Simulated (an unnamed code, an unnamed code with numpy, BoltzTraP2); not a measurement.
## What limits the mobility in ZnH2 (invented, CdI2 type)

Estimate the carrier mobilities of ZnH2 (invented, CdI2 type) from masses, dielectric constants, phonons and deformation potentials. The cell was relaxed beforehand at this level; its volume lies 34.4 % under that of the starting entry.

Program: the unnamed code. Level of theory: DFT PBEsol, scalar-relativistic, plane waves, PAW. Results are calculated unless marked as measured.

This is a report of a sequence of runs, with most program output left out.

### Step 1. Set-up

Symmetry: P-3m1, No. 164, trigonal system. Conventional cell: a = 2.737 Å, b = 2.737 Å, c = 4.313 Å, α = 90.00°, β = 90.00°, γ = 120.00°. Nearest to Zn lie 6 H at 1.86 Å. Nearest to H lie 3 Zn at 1.86 Å. Farther neighbours are not listed.

### Step 2. Tight relaxation

The runs that follow take small differences, which need a base closer to rest than an ordinary relaxation gives.

input.yaml

```yaml
crystal:
  lattice:
    - [2.7371842898, 2.611e-07, 0.0]
    - [-1.368592371, 2.3704709992, 0.0]
    - [0.0, 0.0, 4.3131784824]
  atoms:
    - { symbol: Zn, position: [0.0, 0.0, 0.0] }
    - { symbol: H, position: [0.3333333333, 0.6666666667, 0.2281445246] }
    - { symbol: H, position: [0.6666666667, 0.3333333333, 0.7718554754] }
kpoints:
  mp_grid: { grid: [12, 12, 6] }
hamiltonian:
  xc: pbesol
scf:
  occupations: { method: fixed }
output:
  forces: true
  stress: true
  eigenvalues: true
relax:
  adjacent_minimum: "off"
  f_tol: 0.001
  max_steps: 60
  cell: { stress_tol: 0.01 }
```

Run with:

```sh
dft run input.yaml --threads 2 --pin off --max-ram 5120MiB --backend cpu --events-out ev --progress --plain --runs-dir out
```

The job ended after 4.8 s (2 threads of Arm Neoverse V1, shared host; peak memory 0.32 GiB; 9.2 s of CPU time).

Little changed from the start: no atom moved by 0.005 Å and no cell edge by 0.1 %.

Numbers from this step:

- free energy: -3311.4040 eV
- pressure: 5.62e-4 GPa
- energy per atom: -1103.8013 eV
- volume per atom: 9.322 Å³
- VBM k: 0.25, 0.25, 0
- CBM k: 0.3333, 0.3333, 0
- gap on the ground-state mesh: 1.794 eV
- direct gap on the ground-state mesh: 3.201 eV

### Step 3. Effective masses

The curvature is taken from levels at small steps around each extremum, in 13 directions and at two step lengths.

input.yaml

```yaml
crystal:
  lattice:
    - [2.7371010642, 2.611e-07, 0.0]
    - [-1.3685507582, 2.3703989238, 0.0]
    - [0.0, 0.0, 4.3104968527]
  atoms:
    - { symbol: Zn, position: [0.0, 0.0, 0.0] }
    - { symbol: H, position: [0.3333333333, 0.6666666667, 0.2282822083] }
    - { symbol: H, position: [0.6666666667, 0.3333333333, 0.7717177917] }
kpoints:
  mp_grid: { grid: [12, 12, 6] }
hamiltonian:
  xc: pbesol
scf:
  occupations: { method: gaussian, width: 0.01 }
  n_extra_bands: 9
output:
  eigenvalues: true
  eigenstates:
    kpoints:
      - [0.333333333, 0.333333333, 0.0]
      - [0.336818319, 0.33159084, 0.0]
      - [0.333333334, 0.336351419, 0.0]
      - [0.333333333, 0.333333333, 0.005488295]
      - [0.33579759, 0.334235314, 0.0]
      - [0.33579759, 0.329967096, 0.0]
      - [0.33579759, 0.332101205, 0.003880811]
      - [0.33579759, 0.332101205, -0.003880811]
      [... 151 more points cut here ...]
checkpoint:
  read: start.run
  write: ck
  compress: false
  write_wavefunctions: false
  write_every: 100000
```

It took 2.3 s on 2 threads; peak memory 0.3 GiB.

This step gave:

- gap: 1.747 eV
- least direct gap at the extrema: 3.192 eV

Principal masses from central differences at 0.008 and 0.03 1/Å; none where several bands meet, where no mass tensor could be fitted or where the gap at the point is too small for a parabola. Band extrema:

| band | point | k1 | k2 | k3 | valleys in the zone | degeneracy | E - E_VBM (eV) | direct gap there (eV) | m1 (m_e) | m2 (m_e) | m3 (m_e) | DOS mass of one valley (m_e) | conductivity mass (m_e) | non-parabolicity (1/eV) |
| --- | --- | --- | --- | --- | --- | --- | --- | --- | --- | --- | --- | --- | --- | --- |
| conduction | K | 0.3333 | 0.3333 | 0 | 2 | 1 | 1.747 | 3.398 | 0.217 | 0.217 | 1.59 | 0.421 | 0.304 | - |
| conduction | (0,0.44,-0.42) | 0 | 0.4395 | -0.4192 | 6 | 1 | 2.311 | 3.192 | 0.135 | 0.801 | 1.11 | 0.494 | 0.314 | - |
| valence | Γ-K 0.71 | 0.2363 | 0.2363 | 0 | 6 | 1 | 0 | 3.984 | 0.319 | 0.577 | 1.2 | 0.604 | 0.526 | - |

The refined gap is 1.747 eV, 47 meV under the value on the ground-state mesh, which misses an extremum.

### Step 4. Deformation potentials

Levels of different cells share no zero. Differences between bands need none; single edges are taken against the potential at the nuclei.

This step: DFT PBEsol, scalar-relativistic, plane waves, PAW (unnamed code with numpy post-processing).

Numbers from this step:

* conduction volume potential: -4.772 eV, from the electrostatic potential at the nuclei
* valence volume potential: -2.601 eV, from the electrostatic potential at the nuclei
* longitudinal constants: 119.1, 119.1, 10.8 GPa, along x, y and z of the run's Cartesian frame, ions relaxed
* modulus for uniform scaling (Voigt): 42.1 GPa
* bulk modulus: 9.6 GPa
* volume deformation potential of the gap: -2.171 eV, dE_gap/dlnV

Central differences at +-0.005; hydro per unit volume strain; mean over a degenerate set; potential at the nuclei: smooth potential under a Gaussian of 0.2 Å, mean over atoms; neither reference gives absolute potentials. Deformation, by row:

| strain | band | point | kx (Å⁻¹) | ky (Å⁻¹) | kz (Å⁻¹) | dE/d(strain), from the electrostatic potential at the nuclei (eV) | the same from the deepest semicore band (eV) | lowest branch less the mean (eV) | highest branch less the mean (eV) |
| --- | --- | --- | --- | --- | --- | --- | --- | --- | --- |
| hydro | conduction | K | -1.53 | 0 | 0 | -4.772 | - | - | - |
| hydro | conduction | (0,0.44,-0.42) | -1.009 | 0.583 | 0.611 | -1.104 | - | - | - |
| hydro | valence | Γ-K 0.71 | -1.085 | 0 | 0 | -2.601 | - | - | - |
| xx | conduction | K | -1.53 | 0 | 0 | -8.356 | - | - | - |
| xx | conduction | (0,0.44,-0.42) | -1.009 | 0.583 | 0.611 | -5.734 | - | - | - |
| xx | conduction | (0,0.44,-0.42) | 0 | -1.165 | 0.611 | 3.27 | - | - | - |
| xx | valence | Γ-K 0.71 | -1.085 | 0 | 0 | -6.435 | - | - | - |
| xx | valence | Γ-K 0.71 | -0.542 | -0.94 | 0 | -1.205 | - | - | - |
| zz | conduction | K | -1.53 | 0 | 0 | 2.414 | - | - | - |
| zz | conduction | (0,0.44,-0.42) | -1.009 | 0.583 | 0.611 | 2.433 | - | - | - |
| zz | valence | Γ-K 0.71 | -1.085 | 0 | 0 | -1.815 | - | - | - |

One per cent more volume, by uniform scaling, moves the gap of 1.75 eV by -22 meV.

### Step 5. Linear response at Γ

Polar scattering is set by the two dielectric constants and the longitudinal optical modes, which linear response at the zone centre gives.

This step: DFT PBEsol, scalar-relativistic, plane waves, PAW (unnamed code).

input.yaml, the sections that differ from step 3:

```yaml
scf:
  occupations: { method: fixed }
output:
  eigenvalues: true
phonons:
  method: dfpt
  dielectric: true
  rigid_motions: translations
# crystal, kpoints, hamiltonian: as in step 3
# checkpoint: removed
```

Elapsed: 52 s, on 2 threads; peak memory 0.62 GiB.

Numbers from this step:

```
point group : -3m
```

ε∞:

```
9.08 0.00 0.00
0.00 9.08 0.00
0.00 0.00 3.84
```

ε₀ (ions relaxed, fixed cell):

```
40.88  0.00  0.00
 0.00 40.88  0.00
 0.00  0.00  4.37
```

Born charge (rows field, columns displacement) (e), principal values of the symmetric part by kind of site:

| atom | atoms with these values | low | middle | high | mean |
| --- | --- | --- | --- | --- | --- |
| Zn1 | 1 | 0.72 | 2.48 | 2.48 | 1.89 |
| H2 | 2 | -1.24 | -1.24 | -0.36 | -0.95 |

In full for H2:

```
-1.24  0.00  0.00
 0.00 -1.24  0.00
 0.00  0.00 -0.36
```

Transverse modes. Infrared lines, with heights relative to the strongest:

| position (cm⁻¹) | label | IR intensity ((D/A)^2/amu), degenerate modes summed, relative |
| --- | --- | --- |
| 417 | Eu | 100 |
| 933 | A2u | 4.2 |
| 989 | Eg | 0.0 |
| 1139 | A1g | 0.0 |

No LO-TO term; unit eigenvectors of the mass-weighted matrix. Modes at Γ, with each element's share of the kinetic energy:

| mode | frequency (cm⁻¹) | symmetry | Zn % | H % |
| --- | --- | --- | --- | --- |
| 1 | 0.0 | - | 97 | 3 |
| 2 | 0.0 | - | 97 | 3 |
| 3 | 0.0 | - | 97 | 3 |
| 4 | 417.1 | Eu | 3 | 97 |
| 5 | 417.1 | Eu | 3 | 97 |
| 6 | 932.7 | A2u | 3 | 97 |
| 7 | 989.3 | Eg | 0 | 100 |
| 8 | 989.3 | Eg | 0 | 100 |
| 9 | 1139.0 | A1g | 0 | 100 |

Displacements in mode 4 (417.1 cm⁻¹), the largest set to 1:
```
Zn1  0.00 -0.03  0.00
H2   0.00  1.00  0.00
H3   0.00  1.00  0.00
```

Displacements in mode 8 (989.3 cm⁻¹), the largest set to 1:
```
Zn1  0.00  0.00  0.00
H2  -0.03  1.00  0.00
H3   0.03 -1.00  0.00
```

The ions raise the dielectric constant from 7.33 to 28.7, as means over the axes. At Γ itself the modes leave out the LO-TO term; with it the longitudinal polar modes lie above their transverse partners.

### Step 6. Polaron and mobility models

The masses and dielectric data now enter closed formulas: Feynman's polaron for polar coupling, and, with the potentials and the stiffness, relaxation times for acoustic, polar and impurity scattering.

This step: DFT PBEsol, scalar-relativistic, plane waves, PAW (unnamed code with numpy post-processing).

This step gave:

```yaml
electron_hydrogenic_level: 5.02 meV, effective-mass donor or acceptor, conductivity mass and static constant
electron_bohr_radius: 49.9 Å
hole_hydrogenic_level: 8.69 meV, effective-mass donor or acceptor, conductivity mass and static constant
hole_bohr_radius: 28.9 Å
froehlich_estimate_of_the_gap_shift: -180.5 meV, zero-point, weak-coupling estimate
wannier_exciton_binding: 48.8, 3.18 meV, with eps_inf and with eps_static
```

Parabolic valleys; elastic rates added, polar scattering with in-scattering (Rode's ladder). Holes at 300 K, model:

| n = N_ionised (cm^-3) | mobility (cm²/Vs) | \|S\| (uV/K) | conductivity (S/cm) | power factor (uW/cm K²) |
| --- | --- | --- | --- | --- |
| 1.00e15 | 749 | 1147 | 0.12 | 0.158 |
| 1.00e16 | 742 | 950 | 1.19 | 1.07 |
| 1.00e17 | 704 | 755 | 11.3 | 6.43 |
| 1.00e18 | 566 | 568 | 90.7 | 29.2 |
| 1.00e19 | 344 | 380 | 552 | 79.8 |
| 1.00e20 | 206 | 177 | 3300 | 104 |

Isotropic Froehlich model, one effective LO mode; binding, v, w, mass and radius near 0 K, while the mobility takes v and w at 300 K. Polarons, by row:

| carrier | Froehlich alpha | alpha hw (meV) | Feynman binding energy (meV) | v | w | model mass v²/w² (band masses) | radius (Å) | Hellwarth mobility at 300 K (cm²/Vs) |
| --- | --- | --- | --- | --- | --- | --- | --- | --- |
| electron | 0.719 | 82.1 | 83.2 | 3.02 | 2.85 | 1.12 | 26.8 | 484 |
| hole | 0.861 | 98.4 | 99.9 | 3.04 | 2.84 | 1.15 | 20.4 | 227 |

300 K, model. The mobility, hole, mobility by carriers:

| carriers (cm^-3) | mobility, hole, mobility (cm²/Vs) |
| --- | --- |
| 1.0e15 | 749 |
| 1.0e16 | 742 |
| 1.0e17 | 704 |
| 1.0e18 | 566 |
| 1.0e19 | 344 |
| 1.0e20 | 206 |

Models at n = N_ionised = 1e16 cm^-3; no intervalley or optical deformation scattering. Table of electron mobility, Hellwarth polaron by temperature:

| temperature (K) | electron mobility, Hellwarth polaron (cm²/Vs) |
| --- | --- |
| 100 | 1.2e6 |
| 150 | 21800 |
| 200 | 3110 |
| 300 | 484 |
| 400 | 201 |
| 500 | 120 |
| 700 | 68.1 |

Models at n = N_ionised = 1e16 cm^-3; no intervalley or optical deformation scattering. The hole mobility by temperature; values in cm²/Vs:

| temperature (K) | Hellwarth polaron | acoustic | polar optical | impurity | total |
| --- | --- | --- | --- | --- | --- |
| 100 | 5.8e5 | 15800 | 7.1e6 | 58600 | 9490 |
| 150 | 10200 | 8590 | 89300 | 96200 | 6110 |
| 200 | 1460 | 5580 | 9970 | 1.4e5 | 3150 |
| 300 | 227 | 3040 | 1050 | 2.3e5 | 742 |
| 400 | 93.8 | 1970 | 318 | 3.3e5 | 266 |
| 500 | 56.3 | 1410 | 148 | 4.4e5 | 131 |
| 700 | 31.9 | 853 | 59.4 | 6.9e5 | 55 |

Formulas: α = (e²/4πε₀ħ)(1/ε∞ − 1/ε₀)√(m/2ħω) with the density-of-states mass of one valley; Feynman's variational v and w at temperature (Ōsaka), with Hellwarth's mobility on the conductivity mass; acoustic rate ∝ D² kT g(E)/C; Brooks–Herring impurities; elastic rates added at each energy, and the polar term solved with its in-scattering on Rode's ladder of energies E ± ħω; hydrogenic level 13.6 eV · m/ε₀² on the conductivity mass. The relaxation-time rows were computed again from the same inputs, since a first pass had left out the in-scattering and read low.

The models took:

| Item | Value |
| --- | --- |
| masses from | DFT PBEsol, scalar-relativistic, plane waves, PAW  |
| coupling from | DFT PBEsol, scalar-relativistic, plane waves, PAW  |
| ε∞ | 7.334  |
| ε static | 28.71  |
| LO energy | 114.3 meV, effective (Hellwarth-Biaggio B) |
| longitudinal modulus | 83 GPa |
| potential reference | electrostatic potential at the nuclei  |
| electron DOS mass | 0.421 m_e, one valley and band |
| electron conductivity mass | 0.304 m_e |
| electron valleys or bands | 2  |
| hole DOS mass | 0.604 m_e, one valley and band |
| hole conductivity mass | 0.526 m_e |
| hole valleys or bands | 6  |
| hole deformation potential | 2.6 eV (0.5 at least) |

### Step 7. Results

```
electron polaron                       : α = 0.719, binding 83.2 meV, Hellwarth mobility (polar modes) 484 cm²/Vs at 300 K
hole polaron                           : α = 0.861, binding 99.9 meV, Hellwarth mobility (polar modes) 227 cm²/Vs at 300 K
hole mobility, model, 300 K, 1e17 cm⁻³ : 704 cm²/Vs
electron hydrogenic level              : 5.02 meV, effective-mass donor or acceptor, conductivity mass and static constant
electron bohr radius                   : 49.9 Å
hole hydrogenic level                  : 8.69 meV, effective-mass donor or acceptor, conductivity mass and static constant
hole bohr radius                       : 28.9 Å
Fröhlich estimate of the gap shift     : -180.5 meV, zero-point, weak-coupling estimate
Wannier exciton binding                : 48.8, 3.18 meV, with eps_inf and with eps_static
```

The relaxation-time mobilities include in-scattering, computed again from the inputs after a first pass without it. Both carriers couple weakly to the polar modes (α under 1), and a band picture holds. No relaxation-time mobility is given for the electron: the model takes no shear part into its acoustic potential for this edge. The continuum model cannot tell whether a carrier traps itself on a few atoms, as holes do in many halides and oxides. Two models stand side by side: the polaron model dresses the carrier and counts polar modes alone, while the relaxation-time model keeps the bare mass and adds acoustic and impurity scattering, so their mobilities need not agree. Hellwarth's formula also reads low where kT is well under the phonon energy, by about 3kT/2ħω. For holes at 300 K and 1e16 cm⁻³ the polar optical scattering limits the model's mobility. The masses differ strongly by direction, which one averaged mobility hides. These are closed-form models on parabolic, isotropic bands, good for trends. They leave out intervalley, optical deformation and piezoelectric scattering, so where polar coupling is weak the mobilities can be several times too high, for holes up to ten times. Semilocal functionals usually give gaps that are too small, and light masses that are too light along with them. The structure was built on a prototype and is not known to exist; its stability against other structures was not tested.

[Launcher and loader lines and one remark on files are left out of these logs.]

[Logs are printed without paths, hosts, clocks, repeated set-up lines and the standing remarks that a program may print on its own settings, such as how far it seeks lower states.]

[Hosts, paths, dates, database ids (printed as entryN), source tags and the programs' standing remarks are cut or masked in the printed files.]
